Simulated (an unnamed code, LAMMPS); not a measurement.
# A frame of liquid (Cs,Na,K)(Cl,F) from 1300 K, run at 900 K (64 atoms): a short ab initio trajectory, part 2 of 2

Aim: follow a frame of liquid (Cs,Na,K)(Cl,F) from 1300 K, run at 900 K (64 atoms) for a short time with forces from DFT, then look at structure and electrons in the last frame.

unnamed code; Kohn-Sham DFT, LDA, PAW (set soft_2), plane waves.

The cell: 8 Cs, 18 Na, 6 K, 9 Cl and 23 F. The starting topology of bonds comes from the classical model. The cell was made at 1300 K but the dynamics is set to 900 K: the trajectory isn't one at 1300 K. The ion parameters were fitted for water, not for melts. Sampling is at Γ alone, for a cell whose shortest periodic width is 12 Å.

So far: The starting structure; How the cell was made; Dynamics at 900 K.

## 3. Dynamics at 900 K (continued)

Rows from the run:

| time (fs) | T (K) | potential (meV/atom) | conserved (meV/atom) |
| --- | --- | --- | --- |
| 0.0 | 900 | 0.0 | 0.00 |
| 10.0 | 924 | -3.1 | 0.00 |
| 21.0 | 926 | -3.5 | 0.00 |
| 31.0 | 924 | -3.3 | 0.00 |
| 42.0 | 941 | -5.7 | 0.00 |
| 52.0 | 980 | -11.0 | 0.00 |
| 63.0 | 1022 | -17.1 | -0.01 |
| 73.0 | 979 | -12.8 | -0.01 |
| 84.0 | 904 | -4.6 | -0.01 |
| 94.0 | 833 | 3.0 | 0.00 |
| 105.0 | 866 | -2.6 | 0.00 |
| 115.0 | 973 | -17.7 | -0.02 |
| 126.0 | 967 | -19.1 | 0.00 |
| 136.0 | 1026 | -29.2 | -0.02 |
| 147.0 | 1024 | -32.6 | -0.01 |
| 157.0 | 942 | -26.1 | -0.01 |

Mean square displacement from the first frame to the last: Cs 0.43 Å², Na 0.64 Å², K 0.55 Å², Cl 0.66 Å², F 1.1 Å².

Mean square displacement against time lag:

| time lag (fs) | Cl (Å²) | Cs (Å²) | F (Å²) | K (Å²) | Na (Å²) |
| --- | --- | --- | --- | --- | --- |
| 1.0 | 5.3e-5 | 2.1e-5 | 1.2e-4 | 6.1e-5 | 1.0e-4 |
| 7.0 | 0.00257 | 0.00102 | 0.00608 | 0.00298 | 0.00498 |
| 10.0 | 0.00524 | 0.00208 | 0.0123 | 0.00609 | 0.0101 |
| 17.0 | 0.0150 | 0.00602 | 0.0348 | 0.0175 | 0.0285 |
| 23.0 | 0.0270 | 0.0110 | 0.0621 | 0.0318 | 0.0505 |
| 30.0 | 0.0450 | 0.0187 | 0.101 | 0.0533 | 0.0820 |
| 33.0 | 0.0538 | 0.0226 | 0.121 | 0.0639 | 0.0970 |
| 40.0 | 0.0769 | 0.0330 | 0.169 | 0.0916 | 0.134 |
| 46.0 | 0.0992 | 0.0435 | 0.214 | 0.118 | 0.167 |
| 49.0 | 0.111 | 0.0493 | 0.237 | 0.132 | 0.184 |
| 56.0 | 0.140 | 0.0640 | 0.293 | 0.167 | 0.222 |
| 62.0 | 0.167 | 0.0781 | 0.342 | 0.198 | 0.253 |
| 69.0 | 0.201 | 0.0962 | 0.399 | 0.235 | 0.287 |
| 72.0 | 0.215 | 0.104 | 0.423 | 0.251 | 0.300 |
| 79.0 | 0.251 | 0.125 | 0.480 | 0.288 | 0.330 |

Over the second half of 157 fs the temperature averages 944 K, rising from about 876 to 1008 K (means over the first and last quarter of that half). The conserved energy stays within 0.027 meV/atom, peak to peak. From first frame to last F has the largest mean square displacement, 1.1 Å² at the end; the farthest move is 1.77 Å. The run spans 0.16 ps, too short for its means to be equilibrium values.

## 4. Local order late in the run

The g(r) is a mean over the second half; what follows it is taken at the last frame.

Density 2.20 g/cm³, 29.09 Å³ an atom.

Mean of 15 frames. Pair distribution functions g(r), in bins of 0.2 Å:

| r (Å) | total | F-F | F-Na | F-Cl | F-Cs | F-K | Na-Na |
| --- | --- | --- | --- | --- | --- | --- | --- |
| 1.80 | 0.11 | 0.00 | 0.52 | 0.00 | 0.00 | 0.00 | 0.00 |
| 2.00 | 0.72 | 0.00 | 3.58 | 0.00 | 0.00 | 0.00 | 0.00 |
| 2.20 | 1.42 | 0.00 | 6.86 | 0.00 | 0.00 | 0.63 | 0.00 |
| 2.40 | 1.25 | 0.00 | 3.91 | 0.00 | 0.49 | 4.38 | 0.00 |
| 2.60 | 1.12 | 0.17 | 1.68 | 0.00 | 2.30 | 4.47 | 0.00 |
| 2.80 | 1.03 | 0.88 | 0.28 | 0.24 | 2.79 | 3.17 | 0.49 |
| 3.00 | 0.88 | 0.68 | 0.23 | 0.29 | 2.54 | 0.53 | 2.46 |
| 3.20 | 1.23 | 1.73 | 0.74 | 0.53 | 2.45 | 0.96 | 1.73 |
| 3.40 | 1.16 | 1.94 | 0.37 | 1.23 | 1.05 | 0.68 | 1.83 |
| 3.60 | 1.13 | 1.49 | 0.60 | 1.05 | 0.68 | 0.75 | 2.33 |
| 3.80 | 1.00 | 1.06 | 0.35 | 0.97 | 0.36 | 0.50 | 1.73 |
| 4.00 | 0.91 | 1.16 | 0.55 | 1.55 | 0.51 | 0.31 | 0.92 |
| 4.20 | 0.93 | 1.36 | 0.53 | 2.08 | 0.34 | 0.14 | 1.10 |
| 4.40 | 0.85 | 1.03 | 0.76 | 1.41 | 0.47 | 0.28 | 0.82 |
| 4.60 | 1.04 | 1.35 | 1.04 | 1.32 | 0.76 | 0.42 | 0.68 |
| 4.80 | 1.00 | 1.24 | 1.19 | 1.10 | 0.82 | 1.07 | 0.48 |
| 5.00 | 1.01 | 0.90 | 1.17 | 1.28 | 0.89 | 1.33 | 0.50 |
| 5.20 | 1.04 | 0.81 | 1.21 | 1.07 | 1.31 | 0.99 | 0.50 |
| 5.40 | 1.04 | 0.71 | 1.23 | 0.96 | 1.09 | 1.51 | 0.76 |
| 5.60 | 0.92 | 0.42 | 1.06 | 0.80 | 1.10 | 1.26 | 0.96 |
| 5.80 | 0.90 | 0.42 | 1.01 | 0.91 | 0.88 | 1.21 | 0.98 |
| 6.00 | 0.84 | 0.61 | 0.93 | 1.04 | 0.94 | 0.45 | 0.75 |

Bonds by pair of elements; cutoffs follow the first minimum of g(r), held within bounds set by covalent radii, and pairs that aren't listed don't count as bonded:

| pair A-B | cutoff (Å) | bonds | mean length (Å) | spread (Å) | shortest (Å) | B about A | A about B |
| --- | --- | --- | --- | --- | --- | --- | --- |
| F-Na | 2.93 | 48 | 2.30 | 0.199 | 1.84 | 2.09 | 2.67 |
| F-Cs | 3.83 | 27 | 3.00 | 0.331 | 2.41 | 1.17 | 3.38 |
| F-K | 3.08 | 16 | 2.57 | 0.146 | 2.31 | 0.696 | 2.67 |
| Na-Cl | 3.14 | 14 | 2.65 | 0.175 | 2.38 | 0.778 | 1.56 |
| Cl-Cs | 4.05 | 16 | 3.53 | 0.246 | 3.09 | 1.78 | 2 |
| Cl-K | 3.57 | 6 | 3.18 | 0.291 | 2.71 | 0.667 | 1 |

The cutoff for Na-Cl falls short of the minimum of g(r), so counts run low and odd coordinations can be artefacts.

How many atoms have how many bonded neighbours:

| element | mean | 2 | 3 | 4 | 5 | 6 | 7 |
| --- | --- | --- | --- | --- | --- | --- | --- |
| Cl | 4 | 1 | 2 | 3 | 2 | 1 | 0 |
| Cs | 5.38 | 0 | 0 | 1 | 4 | 2 | 1 |
| F | 3.96 | 0 | 9 | 8 | 4 | 2 | 0 |
| K | 3.67 | 0 | 3 | 2 | 1 | 0 | 0 |
| Na | 3.44 | 1 | 9 | 7 | 1 | 0 | 0 |

Bond angles (no mean is given where the spread exceeds 20°):

| angle | count | mean (°) | spread (°) |
| --- | --- | --- | --- |
| Cl-Cs-F | 52 | - | - |
| F-Na-F | 46 | - | - |
| Cs-F-Na | 41 | - | - |
| Na-F-Na | 40 | - | - |
| F-Cs-F | 35 | - | - |

Bond length by coordination (bonds to H left out):

| element | coordination | atoms | mean bond length (Å) |
| --- | --- | --- | --- |
| Cl | 2 | 1 | 3.25 |
| Cl | 3 | 2 | 3.19 |
| Cl | 4 | 3 | 3.08 |
| Cl | 5 | 2 | 3.16 |
| Cl | 6 | 1 | 3.08 |
| Cs | 4 | 1 | 2.97 |
| Cs | 5 | 4 | 3.16 |
| Cs | 6 | 2 | 3.27 |
| Cs | 7 | 1 | 3.30 |
| F | 3 | 9 | 2.44 |
| F | 4 | 8 | 2.58 |
| F | 5 | 4 | 2.52 |
| F | 6 | 2 | 2.83 |
| K | 3 | 3 | 2.78 |
| K | 4 | 2 | 2.69 |
| K | 5 | 1 | 2.75 |
| Na | 2 | 1 | 2.31 |
| Na | 3 | 9 | 2.32 |
| Na | 4 | 7 | 2.42 |
| Na | 5 | 1 | 2.50 |

## 5. Single point at the last frame

The last frame is solved once more, with the analyses that the dynamics left out.

Contents of input.yaml:

```yaml
crystal:
  lattice:
    - [12.3019, 0.0, 0.0]
    - [0.0, 12.3019, 0.0]
    - [0.0, 0.0, 12.3019]
  atoms:
    - { symbol: Cs, position: [0.73718, 0.55587, 0.8411] }
    - { symbol: Cs, position: [0.11062, 0.66675, 0.63858] }
    - { symbol: Cs, position: [0.97963, 0.23141, 0.67171] }
    - { symbol: Cs, position: [0.48904, 0.84024, 0.89267] }
    - { symbol: Cs, position: [0.10308, 0.07434, 0.95762] }
    - { symbol: Cs, position: [0.80731, 0.79669, 0.07495] }
    - { symbol: Cs, position: [0.59458, 0.27859, 0.16022] }
    - { symbol: Cs, position: [0.99624, 0.87264, 0.35591] }
    - { symbol: Na, position: [0.00442, 0.33277, 0.94377] }
    - { symbol: Na, position: [0.8028, 0.45599, 0.28566] }
    - { symbol: Na, position: [0.19276, 0.99113, 0.6546] }
    - { symbol: Na, position: [0.43148, 0.16206, 0.47554] }
    - { symbol: Na, position: [0.10498, 0.83734, 0.07559] }
    - { symbol: Na, position: [0.39741, 0.87554, 0.21524] }
    - { symbol: Na, position: [0.37868, 0.18132, 0.71346] }
    - { symbol: Na, position: [0.68876, 0.59992, 0.48562] }
    - { symbol: Na, position: [0.60234, 0.97643, 0.22542] }
    - { symbol: Na, position: [0.10653, 0.56414, 0.92715] }
    - { symbol: Na, position: [0.56936, 0.68408, 0.29736] }
    - { symbol: Na, position: [0.72508, 0.16917, 0.41223] }
    - { symbol: Na, position: [0.19947, 0.65054, 0.24432] }
    - { symbol: Na, position: [0.41553, 0.50629, 0.47491] }
    - { symbol: Na, position: [0.50659, 0.76836, 0.63244] }
    - { symbol: Na, position: [0.71283, 0.89571, 0.42768] }
    - { symbol: Na, position: [0.88386, 0.11078, 0.16853] }
    - { symbol: Na, position: [0.70709, 0.06677, 0.94498] }
    - { symbol: K, position: [0.48854, 0.52528, 0.08492] }
    - { symbol: K, position: [0.84439, 0.80598, 0.75665] }
    - { symbol: K, position: [0.35695, 0.77565, 0.43743] }
    - { symbol: K, position: [0.27799, 0.32032, 0.94071] }
    - { symbol: K, position: [0.07438, 0.38056, 0.28175] }
    - { symbol: K, position: [0.24351, 0.35527, 0.64818] }
    - { symbol: Cl, position: [0.04873, 0.8301, 0.87408] }
    - { symbol: Cl, position: [0.2189, 0.4923, 0.40516] }
    - { symbol: Cl, position: [0.81434, 0.03533, 0.53334] }
    - { symbol: Cl, position: [0.99259, 0.61135, 0.20388] }
    - { symbol: Cl, position: [0.62441, 0.31322, 0.91288] }
    - { symbol: Cl, position: [0.87029, 0.19763, 0.91211] }
    - { symbol: Cl, position: [0.41381, 0.96603, 0.62139] }
    - { symbol: Cl, position: [0.85906, 0.40763, 0.47008] }
    - { symbol: Cl, position: [0.34935, 0.63834, 0.72044] }
    - { symbol: F, position: [0.60435, 0.65055, 0.94963] }
    - { symbol: F, position: [0.66024, 0.54463, 0.31244] }
    - { symbol: F, position: [0.54072, 0.11128, 0.33278] }
    - { symbol: F, position: [0.70001, 0.70552, 0.62643] }
    - { symbol: F, position: [0.7182, 0.90862, 0.88081] }
    - { symbol: F, position: [0.17809, 0.66003, 0.05717] }
    - { symbol: F, position: [0.006, 0.98648, 0.12084] }
    - { symbol: F, position: [0.43054, 0.28867, 0.59426] }
    - { symbol: F, position: [0.15328, 0.4255, 0.81941] }
    - { symbol: F, position: [0.09593, 0.87971, 0.5541] }
    - { symbol: F, position: [0.5198, 0.63594, 0.47744] }
    - { symbol: F, position: [0.40466, 0.657, 0.21232] }
    - { symbol: F, position: [0.53616, 0.85256, 0.31765] }
    - { symbol: F, position: [0.78964, 0.81628, 0.28675] }
    - { symbol: F, position: [0.72298, 0.03551, 0.10709] }
    - { symbol: F, position: [0.80315, 0.25876, 0.25886] }
    - { symbol: F, position: [0.19438, 0.18014, 0.77722] }
    - { symbol: F, position: [0.96381, 0.55654, 0.81139] }
    - { symbol: F, position: [0.45561, 0.9769, 0.08255] }
    - { symbol: F, position: [0.21758, 0.82025, 0.30408] }
    - { symbol: F, position: [0.11116, 0.3058, 0.04528] }
    - { symbol: F, position: [0.2657, 0.17102, 0.5645] }
    - { symbol: F, position: [0.42259, 0.34967, 0.07665] }
kpoints:
  mp_grid: { grid: [1, 1, 1] }
hamiltonian:
  xc: lda
scf:
  occupations: { method: fixed }
output:
  forces: true
  stress: true
  populations: intrinsic
  dos:
    method: { smearing: { sigma: 0.1 } }
    de: 0.1
    projected: { site_lists: { Cl: [Cl], Cs: [Cs], F: [F], K: [K], Na: [Na] } }
  eigenvalues: true
  write_density: true
  write_potential: true
  volumetric_format: npy
  elf: true
```

Started as:

```console
> dft run input.yaml --threads 4 --pin off --max-ram 8192MiB --backend cpu --events-out ev --progress --plain --runs-dir out
```

The program printed:

```text
[...]
Crystal: 64 atoms, lattice volume = 1861.729 Å³
Basis set: ecut = 420 eV, 36377 PW (Γ)
Bands: 320, of which v1, the nominal top of the filled ones, is band 256 counted from 1 (255 counted from 0)
Symmetry: 1 space group operations
[...]
k-points: 1
[...]
SCF iter   1: F=—  HF=-107143.356432 eV  |F-HF|=—  |Δ(HF+E_count)|=         —  Δρ=1.03e-2  dr2=1.51e0  ethr=1.77e-3  ⟨swp⟩=5.0  Hψ=1003  notcnv=0  defer=60
[...]
SCF iter  11: F=-107142.909053 eV  HF=-107142.909053 eV  |F-HF|=6.14e-8  |Δ(HF+E_count)|=   1.77e-7  Δρ=1.39e-6  dr2=3.59e-8  ethr=1.95e-11  ⟨swp⟩=22.0  Hψ=2785  notcnv=0
SCF 1 converged in 11 iterations: F = -107142.909053 eV  dr2 = 3.59e-8
[...]
SCF converged after 11 iterations
Free energy (F): -107142.909053 eV
[...]
Internal energy: -107142.909053 eV  (E = F + TS)
E sigma→0 (E₀):  -107142.909053 eV
Fermi energy:    0.812340 eV
[...]
--- Forces (eV/Å), atoms counted from 1 ---
  atom   1  Cs     0.53282750    -0.88079199    -0.80030250
  atom   2  Cs    -0.47304003    -0.13794636     0.26541123
  atom   3  Cs    -0.04279691     0.10871758    -0.14252824
  atom   4  Cs     0.25798445    -0.04402575     0.45517170
  atom   5  Cs     0.29371585     0.43038938    -0.23754934
  atom   6  Cs    -0.03767558     0.16806227    -0.34013341
  atom   7  Cs     0.21224582    -0.66947111     0.30904089
  atom   8  Cs     0.37513324    -0.02804481     0.01698018
  atom   9  Na    -0.84992656     1.37850313    -1.57514724
  atom  10  Na     0.00728132    -0.12318629    -0.38375257
  atom  11  Na     0.06278698     0.34133124    -0.54958439
  atom  12  Na    -0.36684279    -0.16756522    -0.05375203
  atom  13  Na     0.09162977    -0.79486337     0.21119869
  atom  14  Na    -0.48005672    -0.27472269    -0.45088783
[...]
atom  63  F     -0.33100896    -0.56037206    -0.01917652
  atom  64  F     -0.86197415     0.01931931    -0.09918648
  max |Σ_I F_I| component: 1.54e-4 eV/Å
--- Stress (GPa, compression-positive) ---
       -1.273226      -0.052281       0.348924
       -0.052281      -1.986957      -0.307046
        0.348924      -0.307046      -1.408941
  P = ⅓ Tr σ = -1.5564 GPa (-15.564 kbar)
--- Band table (eV) ---
[...]
--- intrinsic populations: 64 sites ---
  site symbol       q [e]
     0     Cs      8.0793
     1     Cs      8.1160
     2     Cs      8.1028
[...]
63      F      7.9088
  spilling = 0.000000 (of n_electrons = 512.000000)
```

Wall time 30 s (4 threads of Arm Neoverse V1, shared host); peak memory 1.9 GiB; 1.9 min of CPU time.

Read from the output:

| Quantity | Value |
| --- | --- |
| free energy | -107142.9091 eV |
| free energy per atom | -1674.1080 eV/atom |
| SCF cycles | 11 |
| pressure | -1.556 GPa |
| r.m.s. force component | 0.443 eV/Å |
| longest force | 2.259 eV/Å |
| Fermi energy | 0.8123 eV |
| gap (highest filled to lowest empty level) | 2.392 eV |

Length of the force by element:

| element | coordination | atoms | mean length of the force (eV/Å) | spread | least | most |
| --- | --- | --- | --- | --- | --- | --- |
| Cl | all | 9 | 0.499 | 0.204 | 0.241 | 0.855 |
| Cs | all | 8 | 0.584 | 0.316 | 0.184 | 1.30 |
| F | all | 23 | 0.731 | 0.415 | 0.212 | 2.21 |
| K | all | 6 | 0.427 | 0.244 | 0.160 | 0.764 |
| Na | all | 18 | 0.764 | 0.431 | 0.395 | 2.26 |

Intrinsic-atomic-orbital charges by element:

| element | coordination | atoms | mean charge (e) | spread | least | most |
| --- | --- | --- | --- | --- | --- | --- |
| Cl | all | 9 | -0.744 | 0.0229 | -0.795 | -0.709 |
| Cs | all | 8 | 0.913 | 0.0175 | 0.884 | 0.940 |
| F | all | 23 | -0.850 | 0.0235 | -0.909 | -0.820 |
| K | all | 6 | 0.834 | 0.0146 | 0.809 | 0.857 |
| Na | all | 18 | 0.774 | 0.023 | 0.730 | 0.809 |

Density of states as counts of states in windows of 1 eV (from the Fermi level), total and the larger projections:

| from (eV) | to (eV) | total | F p | Cl p | Cs p | Na s | K p |
| --- | --- | --- | --- | --- | --- | --- | --- |
| -14 | -13 | 12.2 | 0.0 | 0.0 | 0.0 | 0.3 | 3.1 |
| -13 | -12 | 20.3 | 0.1 | 0.0 | 0.0 | 0.0 | 17.7 |
| -12 | -11 | 16.0 | 0.2 | 0.0 | 0.0 | 0.0 | 14.3 |
| -11 | -8 | 0.0 | 0.0 | 0.0 | 0.0 | 0.0 | 0.0 |
| -8 | -7 | 27.4 | 0.8 | 0.3 | 26.0 | 0.1 | 0.0 |
| -7 | -6 | 20.6 | 0.9 | 0.1 | 19.3 | 0.1 | 0.0 |
| -6 | -5 | 0.0 | 0.0 | 0.0 | 0.0 | 0.0 | 0.0 |
| -5 | -4 | 0.3 | 0.3 | 0.0 | 0.0 | 0.0 | 0.0 |
| -4 | -3 | 18.5 | 16.2 | 1.3 | 0.0 | 0.6 | 0.0 |
| -3 | -2 | 96.5 | 71.5 | 20.5 | 0.8 | 1.3 | 0.2 |
| -2 | -1 | 66.2 | 40.4 | 23.1 | 1.0 | 0.4 | 0.1 |
| -1 | 0 | 9.2 | 3.4 | 5.3 | 0.2 | 0.1 | 0.0 |
| 0 | 1 | 1.3 | 0.1 | 1.1 | 0.0 | 0.0 | 0.0 |
| 1 | 2 | 0.0 | 0.0 | 0.0 | 0.0 | 0.0 | 0.0 |
| 2 | 3 | 2.0 | 0.0 | 0.0 | 0.0 | 0.9 | 0.0 |
| 3 | 4 | 10.9 | 0.4 | 0.4 | 0.1 | 5.2 | 0.0 |
| 4 | 5 | 21.5 | 0.6 | 0.5 | 0.1 | 7.0 | 0.0 |

With fixed occupations the program's Fermi level is the highest filled level; weight inside the gap is the broadening of levels at its edges.

Between -26 and -14 eV lie 175 more states.

The stored curve holds about 464 of the 512 electrons; the rest, give or take the few that broadening carries across the Fermi level, lie in deeper levels below its range.

The levels nearest the highest filled one (over half full), pooled over k-points and spins:

| level less the highest filled one (eV) | occupation |
| --- | --- |
| -1.08 | 2 |
| -0.915 | 2 |
| -0.683 | 2 |
| -0.530 | 2 |
| -0.305 | 2 |
| 0 | 2 |
| 2.39 | 0 |
| 3.46 | 0 |
| 3.49 | 0 |
| 3.66 | 0 |
| 3.79 | 0 |
| 3.90 | 0 |

ELF in the ab plane at fractional z = 0.632, with atoms of Cs and Na and K and Cl and F within 0.2 Å of it. It is the smooth field of the valence electrons, not physical close to the nuclei.

Ten even steps from '0' (0.00) to '9' (0.89), each cell a mean:
```
01100566612898569975100013566653100
13441123103899889974100000122210000
24666310002688998531000000000000000
12454310000134431110000000000000000
00011000000000014565102343200000000
24677753001221026446205788630000000
79988996103665203563028877862000003
99710698215888620000037888862000016
89843797126898751000014677631000014
58999984026888741000001232100000001
14688741014666520000000000000000000
00122100000122100000000000000000000
00000001110000000000000000000000000
00000147886200000000000000001110000
00000589999610233210000000001100000
65200599889503777531000000000000245
99720269997217888742000000000015899
99950002221016888742000000000159997
89960001243101355421000000000169986
99830013676200001100000000000027999
87410012565200000000000002232101478
32000000122001233210000023566531012
00000233100257888742000025788874100
00001666511699999864100024688875200
```
Columns run along a (12.3 Å), rows up along b (12.3 Å). Atoms in or near the plane, at fractional coordinates: Cs at (0.11, 0.67), Na at (0.51, 0.77), K at (0.24, 0.36), Cl at (0.41, 0.97), F at (0.70, 0.71).

Valence density in the ab plane at fractional z = 0.632, with atoms of Cs and Na and K and Cl and F within 0.2 Å of it. It is the smooth field of the valence electrons, not physical close to the nuclei.

Ten steps, logarithmic in the rise over the least value, from '0' (0 e/Å³) to '9' (14 e/Å³), each cell a mean:
```
00001588511245445310000000001100000
00111233101235554310000000000000000
01122100000123332100000000000000000
00111100000001111210000000000000000
00011000000000015885100011000000000
01222210000000027997202354210000000
13444432000111013664113788520000000
24432442111222110000013687520000000
23433442111222110000001233200000000
12344321001222100000000000000000000
00111110000110000000000000000000000
00000000000000000000000000000000000
00000000000000000000000000000000000
00000012332100000000000000000000000
00000135665200000000000000000000000
10000146775312332100000000000000011
32100124554213665210000000000001233
44210001221113564200000000000012444
44310001121111222100000000000012444
43210001232211100000000000000002344
21000001222110000000000000000000122
00000000111000000000000000001100000
00000133100012322100000000111110000
00001588511134554210000000111110000
```
Columns run along a (12.3 Å), rows up along b (12.3 Å). Atoms in or near the plane, at fractional coordinates: Cs at (0.11, 0.67), Na at (0.51, 0.77), K at (0.24, 0.36), Cl at (0.41, 0.97), F at (0.70, 0.71).

Mean intrinsic-atomic-orbital charges: Cl -0.74, Cs +0.91, F -0.85, K +0.83, Na +0.77 e. The largest share in the top eV of filled states is Cl p (62 % of the projected weight), and in the lowest eV of empty states Na s (47 % of the projected weight).

Local excerpt of 13 atoms (numbers count through the whole input) about Na9, which bears the longest force; x, y, z are measured from there.

| atom | x | y | z | distance (Å) | bonds | intrinsic-atomic-orbital charge (e) | Fx | Fy | Fz (eV/Å) |
| --- | --- | --- | --- | --- | --- | --- | --- | --- | --- |
| Na9 | 0.00 | 0.00 | 0.00 | 0.00 | 3 | 0.76 | -0.85 | 1.38 | -1.58 |
| F62 | 1.31 | -0.33 | 1.25 | 1.84 | 3 | -0.86 | 1.23 | -0.52 | 1.76 |
| Cl38 | -1.65 | -1.66 | -0.39 | 2.37 | 4 | -0.73 | 0.02 | -0.58 | -0.07 |
| F50 | 1.83 | 1.14 | -1.53 | 2.64 | 6 | -0.85 | -0.02 | -0.26 | 0.22 |
| Na18 | 1.26 | 2.85 | -0.20 | 3.12 | 3 | 0.78 | -0.04 | 0.31 | -0.24 |
| F59 | -0.50 | 2.75 | -1.63 | 3.24 | 3 | -0.87 | 0.01 | 0.32 | 0.23 |
| K30 | 3.37 | -0.15 | -0.04 | 3.37 | 4 | 0.86 | 0.18 | 0.12 | 0.18 |
| Cs5 | 1.21 | -3.18 | 0.17 | 3.41 | 5 | 0.93 | 0.29 | 0.43 | -0.24 |
| Cs3 | -0.30 | -1.25 | -3.35 | 3.58 | 5 | 0.90 | -0.04 | 0.11 | -0.14 |
| F58 | 2.34 | -1.88 | -2.05 | 3.63 | 6 | -0.86 | 0.36 | -0.14 | 0.07 |
| Na25 | -1.48 | -2.73 | 2.76 | 4.16 | 3 | 0.79 | -0.60 | 0.06 | -0.44 |
| K31 | 0.86 | 0.59 | 4.16 | 4.29 | 3 | 0.83 | -0.46 | -0.14 | -0.59 |
| Cs1 | -3.29 | 2.74 | -1.26 | 4.46 | 4 | 0.92 | 0.53 | -0.88 | -0.80 |

The column of bonds counts only the pairs F-Na within 2.93 Å, F-Cs within 3.83 Å, F-K within 3.08 Å, Na-Cl within 3.14 Å, Cl-Cs within 4.05 Å, Cl-K within 3.57 Å; other neighbours, such as metal atoms beside each other in a compound, aren't counted, and periodic images can show an atom twice.

## 6. What came out

- mean temperature, second half: 943.8 K
- temperature swing, second half: 68.53 K
- slope of the conserved energy against time, by least squares: -0.0763 meV/atom/ps
- free energy per atom: -1674.1080 eV/atom
- pressure: -1.556 GPa
- r.m.s. force component: 0.443 eV/Å
- gap (highest filled to lowest empty level): 2.392 eV
- wall time of the 2 DFT runs: 22 min

Over the second half of 157 fs the temperature averages 944 K, rising from about 876 to 1008 K (means over the first and last quarter of that half). The conserved energy stays within 0.027 meV/atom, peak to peak. The run spans 0.16 ps, too short for its means to be equilibrium values. Between filled and empty levels lie 2.39 eV (at Γ alone); a local or semilocal functional tends to put such gaps too low. In a disordered cell it changes from sample to sample and from frame to frame.

Caveats: The pressure of -1.6 GPa is that of one thermal frame at a volume set beforehand, without the kinetic term.

[Logs are printed without paths, hosts, clocks, repeated set-up lines and the standing remarks that a program may print on its own settings, such as how far it seeks lower states.]

[Hosts, paths, dates, database ids (printed as entryN), source tags and the programs' standing remarks are cut or masked in the printed files.]
